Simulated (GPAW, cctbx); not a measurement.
## What do these deviations say about the bonding?

Fe3RhN, Pm-3m (no. 221), a = 3.8500 Å, b = 3.8500 Å, c = 3.8500 Å, α = 90.00°, β = 90.00°, γ = 90.00°.

| atom | mult. | x | y | z |
| --- | --- | --- | --- | --- |
| Rh1 | 1 | 0 | 0 | 0 |
| Fe1 | 3 | 0 | 1/2 | 1/2 |
| N1 | 1 | 1/2 | 1/2 | 1/2 |

The structure was built from the perovskite structure type, with a starting volume within about 10 % of a database entry's, and then relaxed; it need not be the stable form.

Absolute values of the static structure factors of the conventional cell from DFT (PBE, GPAW) against free spherical atoms, in electrons:

```csv
hkl,d (Å),free atoms,crystal
010,3.850,11.89,11.65
011,2.722,21.23,21.25
111,2.223,87.73,87.39
020,1.925,90.20,90.16
021,1.722,10.86,10.67
121,1.572,16.74,16.77
022,1.361,74.37,74.40
122,1.283,10.23,10.24
030,1.283,10.23,10.37
031,1.218,14.81,14.75
```

**Question.** Which way does charge move, and which reflections show it best?

Project each element's phase sum on the total phase. |F| rises if density moves to atoms that scatter in phase and falls if it moves to atoms that scatter against it; the rule is for low angles, since changes of shape take over beyond. Where all elements are in phase the terms compete, and the compactness of the donor's and the acceptor's density matters too.

| hkl | Rh in phase | Fe in phase | N in phase | change (e) | (%) |
| --- | --- | --- | --- | --- | --- |
| 010 | +1.0 | -1.0 | -1.0 | -0.24 | -2.0 |
| 011 | +1.0 | -1.0 | +1.0 | +0.02 | +0.1 |
| 111 | +1.0 | +3.0 | -1.0 | -0.34 | -0.4 |
| 020 | +1.0 | +3.0 | +1.0 | -0.04 | 0.0 |
| 021 | +1.0 | -1.0 | -1.0 | -0.19 | -1.8 |
| 121 | +1.0 | -1.0 | +1.0 | +0.03 | +0.2 |
| 022 | +1.0 | +3.0 | +1.0 | +0.03 | 0.0 |
| 122 | +1.0 | -1.0 | -1.0 | +0.01 | +0.1 |

Low-angle reflections that set elements apart and change by more than 0.05 e: 010, 111 and 021 (011 hardly moves and tells little). The signs fit a gain of density on N and a loss on Rh and Fe. The best witness is 010, -2.0 %, where N enters with -1.0. The real-space density agrees: Voronoi charges Rh +0.11, Fe +0.06, N -0.28 e. The shortest bond, Fe–N, has Δρ = +0.03 e/Å³ at its midpoint, low for a shared bond; with the charge transfer this is a polar contact. Limits: a ferromagnetic start is the only order tried, and the real ground state may be antiferromagnetic or insulating; no Hubbard U on Fe.

Run times and hardware (Fe3RhN), on shared hosts:

| program | run | level | atoms | k-mesh | cutoff | hardware | wall time |
| --- | --- | --- | --- | --- | --- | --- | --- |
| GPAW | relaxation | PBE, spin-polarised | 5 | 5×5×5 | 900 eV | 4 MPI ranks of Arm Neoverse V1 | 78 s |
| GPAW | SCF and density | PBE, spin-polarised | 5 | 6×6×6 | 550 eV | 4 MPI ranks of Arm Neoverse V1 | 26 s |
| cctbx | structure factors | – | – | – | – | 1 thread of Arm Neoverse V1 | 0.26 s |

Each time is that of one step. Some steps read the files of earlier runs, which need not all be listed here.

[Outputs are excerpts: Python notices, other lines and further rows are left out; steps that failed or that the build refused (PBEsol, TPSS) are not shown.]

[Logs are printed without paths, hosts, clocks, repeated set-up lines and the standing remarks that a program may print on its own settings, such as how far it seeks lower states.]
